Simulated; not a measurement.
# Deformation potentials of Hf2CO2 (MXene monolayer) by GW, part 3 of 4

Wanted: gap changes of Hf2CO2 (MXene monolayer) under several strains (per length; ions relaxed at each).

A semilocal functional, HSE06 and G0W0, plane waves, PAW. Known limits of the many-body steps: not at the basis limit; coarse mesh for a sheet; no spin-orbit coupling.

So far. Step 13 (Biaxial in xy +3.0 %: PBE): The gap is indirect, with the least direct gap 0.89 eV higher. Step 14 (Biaxial in xy +3.0 %: G0W0): The gap on the mesh goes from 1.19 eV to 2.06 eV, a correction of +0.87 eV. Between the two edge states, bare exchange in place of the xc potential would open the gap by 6.10 eV, and correlation takes back 5.23 eV.

## (15) Biaxial in xy +3.0 %: PBE+SOC

This step: DFT, PBE with spin-orbit coupling, plane waves, PAW; PAW set soft_1.

File input.yaml:

```yaml
crystal:
  lattice:
    - [3.3728030262, 0.0, 0.0]
    - [-1.6864015131, 2.9209331027, 0.0]
    - [0.0, 0.0, 32.5]
  atoms:
    - { symbol: C, position: [0.0, 0.0, 0.5] }
    - { symbol: Hf, position: [0.3333333333, 0.6666666667, 0.5420137419] }
    - { symbol: Hf, position: [0.6666666667, 0.3333333333, 0.4579862581] }
    - { symbol: O, position: [0.6666666667, 0.3333333333, 0.5692906094] }
    - { symbol: O, position: [0.3333333333, 0.6666666667, 0.4307093906] }
  periodic: [true, true, false]
kpoints:
  mp_grid: { grid: [6, 6, 1] }
  band_path:
    path: [[0.0, 0.0, 0.0], [0.5, 0.0, 0.0], [0.3333333333, 0.3333333333, 0.0]]
    npoints: 1
hamiltonian:
  xc: pbe
  pseudopotentials: { kind: paw_fr, paw: { folder: soft_1 } }
scf:
  occupations: { method: fermi_dirac, width: 0.02 }
  n_extra_bands: 10
magnetization:
  noncollinear: true
  spin_orbit: true
output:
  eigenvalues: true
  forces: true
  stress: true
  write_density: true
  write_potential: true
  elf: true
  volumetric_format: npy
```

Launch:

```
> dft run input.yaml --threads 4 --pin off --max-ram 17510MiB --backend cpu --events-out ev --progress --plain --runs-dir out
```

Numbers of over 12 decimals in the logs are rounded to 6 here.

Log:

```text
[...]
Crystal: 5 atoms, lattice volume = 320.181 Å³
Basis set: ecut = 420 eV, 6301 PW (Γ), exchange–correlation on 48×48×450 points (8 copies of the dense FFT grid, shifted against one another)
Bands: 78, of which v1, the nominal top of the filled ones, is band 68 counted from 1 (67 counted from 0)
Symmetry: 12 space group operations + 12 with time reversal
[...]
k-point 1: bands = [... 64 lower, -5.9844, -5.9844, -5.8768, -5.8768, -3.3607, -3.3607, -2.2557, -2.2557, ... 6 higher]
  k-point 2: bands = [... 64 lower, -6.4487, -6.4487, -6.3031, -6.3031, -3.7851, -3.7851, -1.5762, -1.5762, ... 6 higher]
  k-point 6: bands = [... 64 lower, -7.3143, -7.3143, -7.2080, -7.2080, -2.7398, -2.7398, -1.9363, -1.9363, ... 6 higher]
[key lines of the parts left out:]
SCF converged after 11 iterations
Magnetization: |M| = 0.0000 μB,  M = (+0.0000, +0.0000, +0.0000) μB
Free energy (F): -32873.688984 eV
Fermi energy:    -4.570657 eV
P = ½ c Tr σ = -9.6182 N/m
```

Wall time 22 s (4 threads of Arm Neoverse V1, shared host); peak memory 1.7 GiB.

This step gave:

| Item | Value |
| --- | --- |
| gap | 1.152 eV |
| valence top at | Γ |
| conduction bottom at | M |
| least direct gap | 1.979 eV |
| ionisation potential (top face) | 5.135 eV |
| electron affinity (top face) | 3.984 eV |

The gap stands −0.04 eV against PBE.

## (16) Biaxial in xy +3.0 %: HSE06

This step: DFT, HSE06, plane waves, PAW; PAW set soft_1.

input.yaml, the sections that differ from step 15:

```yaml
hamiltonian:
  xc: hse06
  pseudopotentials: { kind: paw, paw: { folder: soft_1 } }
scf:
  occupations: { method: fixed }
  n_extra_bands: 5
output:
  eigenvalues: true
# crystal, kpoints: as in step 15
# magnetization: removed
```

Log:

```text
[...]
Crystal: 5 atoms, lattice volume = 320.181 Å³
Basis set: ecut = 420 eV, 6301 PW (Γ)
Bands: 39, of which v1, the nominal top of the filled ones, is band 34 counted from 1 (33 counted from 0)
Symmetry: 12 space group operations
[...]
k-points: 7 of 36
[...]
SCF iter   8: F=-32836.423839 eV  HF=-32836.423914 eV  |F-HF|=7.49e-5  |Δ(HF+E_count)|=   1.95e-4  Δρ=1.54e-4  dr2=1.00e-4  ethr=1.09e-6  ⟨swp⟩=4.0  Hψ=658  notcnv=0
[...]
k-point 0: bands = [... 30 lower, -10.2398, -7.0777, -5.7100, -5.7100, -2.6672, -2.6672, -2.2608, -1.0945, ... 1 higher]
  k-point 1: bands = [... 30 lower, -9.9827, -7.4018, -6.6978, -6.4318, -2.9966, -1.6993, -1.6916, -0.9945, ... 1 higher]
  k-point 2: bands = [... 30 lower, -10.1475, -8.4228, -7.0983, -7.0450, -3.5053, -0.9498, -0.6252, -0.4741, ... 1 higher]
  k-point 6: bands = [... 30 lower, -10.1427, -8.1815, -8.1794, -8.1794, -2.2612, -1.3699, -1.3699, -0.2428, ... 1 higher]
  the weakly bound empty levels are not read free of the cell's end (exact_exchange)
[key lines of the parts left out:]
Free energy (F): -32836.803411 eV
Fermi energy:    -5.709999 eV
```

Wall time 77 s (4 threads); peak memory 4.8 GiB; 4.8 min of CPU time.

This step gave:

```yaml
gap: 1.976 eV
valence_top_at: Γ
conduction_bottom_at: M
least_direct_gap: 3.043 eV
ionisation_potential_top_face: 5.710 eV
electron_affinity_top_face: 3.734 eV
```

The gap stands +0.78 eV against PBE.

## (17) Uniaxial along x -0.5 %: relaxing the ions

This step: DFT, PBE, plane waves, PAW; PAW set soft_1.

The cell differs from the one that the last finished run ended in (a 3.373 → 3.258 Å, b 3.373 → 3.270 Å).

File input.yaml:

```yaml
crystal:
  lattice:
    - [3.2581932146, 0.0, 0.0]
    - [-1.6290966073, 2.8358573812, 0.0]
    - [0.0, 0.0, 32.5]
  atoms:
    - { symbol: C, position: [0.0, 0.0, 0.5] }
    - { symbol: Hf, position: [0.3333333333, 0.6666666667, 0.542428826] }
    - { symbol: Hf, position: [0.6666666667, 0.3333333333, 0.457571174] }
    - { symbol: O, position: [0.6666666667, 0.3333333333, 0.5711778542] }
    - { symbol: O, position: [0.3333333333, 0.6666666667, 0.4288221458] }
  periodic: [true, true, false]
kpoints:
  mp_grid: { grid: [6, 6, 1] }
hamiltonian:
  xc: pbe
  pseudopotentials: { kind: paw, paw: { folder: soft_1 } }
scf:
  occupations: { method: fermi_dirac, width: 0.02 }
relax:
  f_tol: 0.01
```

Log:

```text
[...]
Crystal: 5 atoms, lattice volume = 300.293 Å³
Basis set: ecut = 420 eV, 6005 PW (Γ), exchange–correlation on 48×48×450 points (8 copies of the dense FFT grid, shifted against one another)
Bands: 41, of which v1, the nominal top of the filled ones, is band 34 counted from 1 (33 counted from 0)
Symmetry: 4 space group operations
[...]
k-points: 13 of 36
[...]
F+E_penalty+E_count = -32836.58484573 eV   max|allowed force component| = 4.058e-4 eV/Å
  cell:  # Å, volume = 300.2926 Å³
    - [3.2581932146, 0.0, 0.0]
    - [-1.6290966073, 2.8358573812, 0.0]
    - [0.0, 0.0, 32.5]
  atoms:
    - { symbol: C, position: [0, 0, 0.5] }
    - { symbol: Hf, position: [0.333886, 0.667772, 0.542437] }
    - { symbol: Hf, position: [0.666114, 0.332228, 0.457563] }
    - { symbol: O, position: [0.666445, 0.332890, 0.571293] }
    - { symbol: O, position: [0.333555, 0.667110, 0.428707] }
[key lines of the parts left out:]
SCF converged after 4 iterations
Free energy (F): -32836.584846 eV
Fermi energy:    -4.857718 eV
```

Run time: 11 s. Hardware: 4 threads; peak memory 0.7 GiB; 39 s of CPU time.

Hardly anything moved in the relaxation; the energy changed by under 0.2 meV an atom.

## (18) Uniaxial along x -0.5 %: PBE

File input.yaml:

```yaml
crystal:
  lattice:
    - [3.2581932146, 0.0, 0.0]
    - [-1.6290966073, 2.8358573812, 0.0]
    - [0.0, 0.0, 32.5]
  atoms:
    - { symbol: C, position: [0.0, 0.0, 0.5] }
    - { symbol: Hf, position: [0.3338858976, 0.6677717952, 0.5424366369] }
    - { symbol: Hf, position: [0.6661141024, 0.3322282048, 0.4575633631] }
    - { symbol: O, position: [0.6664451804, 0.3328903608, 0.5712934399] }
    - { symbol: O, position: [0.3335548196, 0.6671096392, 0.4287065601] }
  periodic: [true, true, false]
kpoints:
  mp_grid: { grid: [6, 6, 1] }
  band_path:
    path: [[0.0, 0.0, 0.0], [0.5, 0.0, 0.0], [0.3333333333, 0.3333333333, 0.0]]
    npoints: 1
hamiltonian:
  xc: pbe
  pseudopotentials: { kind: paw, paw: { folder: soft_1 } }
scf:
  occupations: { method: fermi_dirac, width: 0.02 }
  n_extra_bands: 5
output:
  eigenvalues: true
  forces: true
  stress: true
  write_density: true
  write_potential: true
  elf: true
  volumetric_format: npy
```

Log:

```text
[...]
Crystal: 5 atoms, lattice volume = 300.293 Å³
Basis set: ecut = 420 eV, 6005 PW (Γ), exchange–correlation on 48×48×450 points (8 copies of the dense FFT grid, shifted against one another)
Bands: 39, of which v1, the nominal top of the filled ones, is band 34 counted from 1 (33 counted from 0)
Symmetry: 4 space group operations
[...]
k-points: 13 of 36
[...]
k-point 0: bands = [... 30 lower, -9.6126, -6.7366, -5.3491, -5.3229, -3.1236, -3.0618, -2.7525, -1.4595, ... 1 higher]
  k-point 1: bands = [... 30 lower, -9.2564, -7.0469, -6.3732, -6.0212, -3.5636, -2.1818, -2.1731, -1.3559, ... 1 higher]
  k-point 2: bands = [... 30 lower, -9.3610, -8.0492, -6.8034, -6.4909, -4.1373, -1.7528, -1.1207, -0.8655, ... 1 higher]
  k-point 12: bands = [... 30 lower, -9.1489, -8.0654, -7.4218, -7.0776, -3.4270, -1.6996, -1.4683, -0.8126, ... 1 higher]
[key lines of the parts left out:]
SCF converged after 11 iterations
Free energy (F): -32836.584846 eV
Fermi energy:    -4.857723 eV
P = ½ c Tr σ = 1.0493 N/m
```

Elapsed: 6.2 s, on 4 threads; peak memory 0.73 GiB; 23 s of CPU time.

Numbers from this step:

* gap: 0.9390 eV
* valence top at: Γ
* conduction bottom at: k = (0.000, -0.500, 0.000)
* least direct gap: 2.080 eV
* ionisation potential (top face): 5.322 eV
* electron affinity (top face): 4.383 eV

The gap is indirect, with the least direct gap 1.14 eV higher.

## (19) Uniaxial along x -0.5 %: G0W0

This step: G0W0 on PBE, plane waves, PAW; PAW set soft_1.

input.yaml, the sections that differ from step 18:

```yaml
kpoints:
  mp_grid: { grid: [6, 6, 1] }
scf:
  occupations: { method: fixed }
gw:
  n_empty_bands: 318
  ecut_chi: 60.0
  qp_bands: [v2, c2]
  qp_kpoints: band_edges
  screening: { model: contour_deformation }
# crystal, hamiltonian: as in step 18
# output: removed
```

Log:

```text
[...]
Crystal: 5 atoms, lattice volume = 300.293 Å³
Basis set: ecut = 420 eV, 6005 PW (Γ)
Bands: 41, of which v1, the nominal top of the filled ones, is band 34 counted from 1 (33 counted from 0)
Symmetry: 4 space group operations
[...]
k-points: 13 of 36
[...]
2    36     -1.7527   -11.0957    -4.8229   -16.8389  0.7362    -0.8008    -0.8325  root
[...]
11    33     -6.8370   -20.9988     3.0428   -17.6972  0.7265    -7.0982    -7.0959  root
    11    34     -6.4962   -19.5434     2.3920   -16.9527  0.7337    -6.6962    -6.6950  root
    11    35     -4.3691   -12.8081    -3.1276   -16.6833  0.7540    -3.6042    -3.6215  root
    11    36     -1.8332   -11.2169    -4.8211   -16.9641  0.7340    -0.8736    -0.9071  root
[key lines of the parts left out:]
SCF converged after 11 iterations
Free energy (F): -32836.585078 eV
Fermi energy:    -5.322763 eV
```

Wall time 3.5 min (4 threads); peak memory 2 GiB; 13 min of CPU time.

This step gave:

| Item | Value |
| --- | --- |
| bands summed | 352 |
| plane waves in the screening matrix | 313 |
| G0W0 gap on the mesh | 1.756 eV |
| k of the valence top | 0, 0, 0 |
| k of the conduction bottom | 0, -0.5, 0 |
| starting gap on the mesh | 0.9390 eV |
| least direct G0W0 gap on the computed points | 3.023 eV |

The gap on the mesh goes from 0.94 eV to 1.76 eV, a correction of +0.82 eV. Between the two edge states, bare exchange in place of the xc potential would open the gap by 5.98 eV, and correlation takes back 5.16 eV.

## (20) Uniaxial along x -0.5 %: PBE+SOC

This step: DFT, PBE with spin-orbit coupling, plane waves, PAW; PAW set soft_1.

Changes to input.yaml since step 19:

```diff
@@ -14,12 +14,17 @@
   mp_grid: { grid: [6, 6, 1] }
+  band_path:
+    path: [[0.0, 0.0, 0.0], [0.5, 0.0, 0.0], [0.3333333333, 0.3333333333, 0.0]]
+    npoints: 1
 hamiltonian:
   xc: pbe
-  pseudopotentials: { kind: paw, paw: { folder: soft_1 } }
+  pseudopotentials: { kind: paw_fr, paw: { folder: soft_1 } }
 scf:
-  occupations: { method: fixed }
-gw:
-  n_empty_bands: 318
-  ecut_chi: 60.0
-  qp_bands: [v2, c2]
-  qp_kpoints: band_edges
-  screening: { model: contour_deformation }
+  occupations: { method: fermi_dirac, width: 0.02 }
+  n_extra_bands: 10
+magnetization:
+  noncollinear: true
+  spin_orbit: true
+output:
+  eigenvalues: true
+  forces: true
+  stress: true
```

Log:

```text
[...]
Crystal: 5 atoms, lattice volume = 300.293 Å³
Basis set: ecut = 420 eV, 6005 PW (Γ), exchange–correlation on 48×48×450 points (8 copies of the dense FFT grid, shifted against one another)
Bands: 78, of which v1, the nominal top of the filled ones, is band 68 counted from 1 (67 counted from 0)
Symmetry: 4 space group operations + 4 with time reversal
[...]
k-point 1: bands = [... 64 lower, -6.3752, -6.3752, -6.0186, -6.0186, -3.5654, -3.5654, -2.2491, -2.2491, ... 6 higher]
  k-point 2: bands = [... 64 lower, -6.8161, -6.8161, -6.4637, -6.4637, -4.1342, -4.1342, -1.7684, -1.7684, ... 6 higher]
  k-point 12: bands = [... 64 lower, -7.4105, -7.4105, -7.0534, -7.0534, -3.4247, -3.4247, -1.7218, -1.7218, ... 6 higher]
[key lines of the parts left out:]
SCF converged after 11 iterations
Magnetization: |M| = 0.0000 μB,  M = (+0.0000, +0.0000, +0.0000) μB
Free energy (F): -32873.864951 eV
Fermi energy:    -4.845154 eV
P = ½ c Tr σ = 0.7933 N/m
```

Elapsed: 35 s, on 4 threads; peak memory 1.8 GiB; 2.2 min of CPU time.

This step gave:

| Property | Result |
| --- | --- |
| gap | 0.9154 eV |
| valence top at | Γ |
| conduction bottom at | k = (0.000, -0.500, 0.000) |
| least direct gap | 2.038 eV |
| ionisation potential (top face) | 5.296 eV |
| electron affinity (top face) | 4.380 eV |

The gap stands −0.02 eV against PBE.

## (21) Uniaxial along x -0.5 %: HSE06

This step: DFT, HSE06, plane waves, PAW; PAW set soft_1.

input.yaml, the sections that differ from step 20:

```yaml
hamiltonian:
  xc: hse06
  pseudopotentials: { kind: paw, paw: { folder: soft_1 } }
scf:
  occupations: { method: fixed }
  n_extra_bands: 5
output:
  eigenvalues: true
# crystal, kpoints: as in step 20
# magnetization: removed
```

Log:

```text
[...]
Crystal: 5 atoms, lattice volume = 300.293 Å³
Basis set: ecut = 420 eV, 6005 PW (Γ)
Bands: 39, of which v1, the nominal top of the filled ones, is band 34 counted from 1 (33 counted from 0)
Symmetry: 4 space group operations
[...]
k-points: 13 of 36
[...]
SCF iter   8: F=-32836.593112 eV  HF=-32836.593125 eV  |F-HF|=1.28e-5  |Δ(HF+E_count)|=   6.78e-5  Δρ=8.53e-5  dr2=2.05e-5  ethr=3.90e-7  ⟨swp⟩=4.0  Hψ=1268  notcnv=0
[...]
k-point 0: bands = [... 30 lower, -10.8375, -7.5027, -5.9218, -5.8963, -2.7173, -2.6500, -2.4170, -0.9276, ... 1 higher]
  k-point 1: bands = [... 30 lower, -10.4724, -7.7300, -7.1574, -6.6143, -3.2440, -1.7415, -1.6890, -0.9001, ... 1 higher]
  k-point 2: bands = [... 30 lower, -10.5913, -8.9735, -7.6111, -7.1685, -3.9121, -1.1861, -0.5221, -0.2529, ... 1 higher]
  k-point 12: bands = [... 30 lower, -10.3808, -9.0263, -8.2131, -7.9363, -3.1104, -1.1441, -0.9115, -0.1769, ... 1 higher]
  the weakly bound empty levels are not read free of the cell's end (exact_exchange)
[key lines of the parts left out:]
Free energy (F): -32837.033445 eV
Fermi energy:    -5.896302 eV
```

The job ended after 2 min (4 threads; peak memory 6.2 GiB; 7.5 min of CPU time).

This step gave:

```yaml
gap: 1.702 eV
valence_top_at: Γ
conduction_bottom_at: k = (0.000, -0.500, 0.000)
least_direct_gap: 2.985 eV
ionisation_potential_top_face: 5.896 eV
electron_affinity_top_face: 4.194 eV
```

The gap stands +0.76 eV against PBE.

## (22) Uniaxial along y -1.5 %: relaxing the ions

This step: DFT, PBE, plane waves, PAW; PAW set soft_1.

The cell differs from the one that the last finished run ended in (a 3.258 → 3.275 Å, b 3.270 → 3.238 Å, γ 119.9 → 120.4°).

File input.yaml:

```yaml
crystal:
  lattice:
    - [3.2745660449, 0.0, 0.0]
    - [-1.6372830224, 2.7933195205, 0.0]
    - [0.0, 0.0, 32.5]
  atoms:
    - { symbol: C, position: [0.0, 0.0, 0.5] }
    - { symbol: Hf, position: [0.3333333333, 0.6666666667, 0.542428826] }
    - { symbol: Hf, position: [0.6666666667, 0.3333333333, 0.457571174] }
    - { symbol: O, position: [0.6666666667, 0.3333333333, 0.5711778542] }
    - { symbol: O, position: [0.3333333333, 0.6666666667, 0.4288221458] }
  periodic: [true, true, false]
kpoints:
  mp_grid: { grid: [6, 6, 1] }
hamiltonian:
  xc: pbe
  pseudopotentials: { kind: paw, paw: { folder: soft_1 } }
scf:
  occupations: { method: fermi_dirac, width: 0.02 }
relax:
  f_tol: 0.01
output:
  write_density: true
  write_potential: true
  elf: true
  volumetric_format: npy
```

Log:

```text
[...]
Crystal: 5 atoms, lattice volume = 297.275 Å³
Basis set: ecut = 420 eV, 5925 PW (Γ), exchange–correlation on 48×48×450 points (8 copies of the dense FFT grid, shifted against one another)
Bands: 41, of which v1, the nominal top of the filled ones, is band 34 counted from 1 (33 counted from 0)
Symmetry: 4 space group operations
[...]
k-points: 13 of 36
[...]
F+E_penalty+E_count = -32836.56725079 eV   max|allowed force component| = 6.822e-4 eV/Å
  cell:  # Å, volume = 297.2746 Å³
    - [3.2745660449, -2.9307171099254224e-11, 0.0]
    - [-1.637283022425, 2.793320, 0.0]
    - [0.0, 0.0, 32.5]
  atoms:
    - { symbol: C, position: [0, 0, 0.5] }
    - { symbol: Hf, position: [0.331983, 0.663967, 0.542507] }
    - { symbol: Hf, position: [0.668017, 0.336033, 0.457493] }
    - { symbol: O, position: [0.667648, 0.335297, 0.571614] }
    - { symbol: O, position: [0.332352, 0.664703, 0.428386] }
[key lines of the parts left out:]
SCF converged after 2 iterations
Free energy (F): -32836.567251 eV
Fermi energy:    -4.895607 eV
```

Elapsed: 21 s, on 4 threads; peak memory 0.73 GiB; 79 s of CPU time.

The steps of the relaxation:

```csv
step,energy less that of the first step (eV),largest force component (eV/Å)
1,0.0000,0.1779
2,-0.0015,0.1250
3,-0.0032,0.0599
4,-0.0034,0.0440
5,-0.0036,0.0260
6,-0.0036,0.0007
7,-0.0036,0.0007
```

Forces are held to the 4 operations that the run works with; a distortion that breaks them can't arise in this run.

The atoms that moved most (Å):

```
atom     dx      dy      dz  length
  O4  0.000   0.005   0.014   0.015
  O5  0.000  -0.005  -0.014   0.015
 Hf2  0.000  -0.008   0.003   0.008
 Hf3  0.000   0.008  -0.003   0.008
```

Final coordinates:

```xyz
5
Lattice="3.2746 0.0000 0.0000 -1.6373 2.7933 0.0000 0.0000 0.0000 32.5000" Properties=species:S:1:pos:R:3
C     0.0000    0.0000   16.2500
Hf    0.0000    1.8547   17.6315
Hf    1.6373    0.9386   14.8685
O     1.6373    0.9366   18.5774
O     0.0000    1.8567   13.9226
```

## (23) Uniaxial along y -1.5 %: PBE

File input.yaml:

```yaml
crystal:
  lattice:
    - [3.2745660449, 0.0, 0.0]
    - [-1.6372830224, 2.7933195205, 0.0]
    - [0.0, 0.0, 32.5]
  atoms:
    - { symbol: C, position: [0.0, 0.0, 0.5] }
    - { symbol: Hf, position: [0.331983282, 0.6639665641, 0.5425070324] }
    - { symbol: Hf, position: [0.668016718, 0.3360334359, 0.4574929676] }
    - { symbol: O, position: [0.6676484915, 0.3352969829, 0.5716135565] }
    - { symbol: O, position: [0.3323515085, 0.6647030171, 0.4283864435] }
  periodic: [true, true, false]
kpoints:
  mp_grid: { grid: [6, 6, 1] }
  band_path:
    path: [[0.0, 0.0, 0.0], [0.5, 0.0, 0.0], [0.3333333333, 0.3333333333, 0.0]]
    npoints: 1
hamiltonian:
  xc: pbe
  pseudopotentials: { kind: paw, paw: { folder: soft_1 } }
scf:
  occupations: { method: fermi_dirac, width: 0.02 }
  n_extra_bands: 5
output:
  eigenvalues: true
  forces: true
  stress: true
```

Log:

```text
[...]
Crystal: 5 atoms, lattice volume = 297.275 Å³
Basis set: ecut = 420 eV, 5925 PW (Γ), exchange–correlation on 48×48×450 points (8 copies of the dense FFT grid, shifted against one another)
Bands: 39, of which v1, the nominal top of the filled ones, is band 34 counted from 1 (33 counted from 0)
Symmetry: 4 space group operations
[...]
k-points: 13 of 36
[...]
k-point 0: bands = [... 30 lower, -9.6983, -6.7974, -5.4042, -5.3197, -3.1886, -3.0097, -2.7858, -1.5179, ... 1 higher]
  k-point 1: bands = [... 30 lower, -9.3035, -7.0244, -6.4221, -6.1333, -3.5228, -2.2996, -2.2296, -1.3128, ... 1 higher]
  k-point 2: bands = [... 30 lower, -9.4232, -8.0998, -6.8513, -6.6019, -4.1520, -1.7766, -1.1490, -0.8681, ... 1 higher]
  k-point 12: bands = [... 30 lower, -9.1814, -8.1567, -7.4479, -7.1715, -3.4550, -1.6760, -1.4603, -0.8223, ... 1 higher]
[key lines of the parts left out:]
SCF converged after 10 iterations
Free energy (F): -32836.567251 eV
Fermi energy:    -4.895660 eV
P = ½ c Tr σ = 2.9186 N/m
```

It took 5 s on 4 threads; peak memory 0.73 GiB.

Numbers from this step:

```
gap                             : 0.8628 eV
valence top at                  : Γ
conduction bottom at            : M
least direct gap                : 2.006 eV
ionisation potential (top face) : 5.319 eV
electron affinity (top face)    : 4.456 eV
```

The gap is indirect, with the least direct gap 1.14 eV higher.

(Part 3 of 4 ends here.)

[Paths, hosts, dates, memory and timing lines, banners, echoed tables and standing remarks are left out of the program output.]

[Logs are printed without paths, hosts, clocks, repeated set-up lines and the standing remarks that a program may print on its own settings, such as how far it seeks lower states.]

[Runs of the session that timed out or met a known fault of the program may be left out.]

[Cells called generated may have been cut or substituted from an entry of the Crystallography Open Database or the Materials Project.]

[Hosts, paths, dates, database ids (printed as entryN), source tags and the programs' standing remarks are cut or masked in the printed files.]
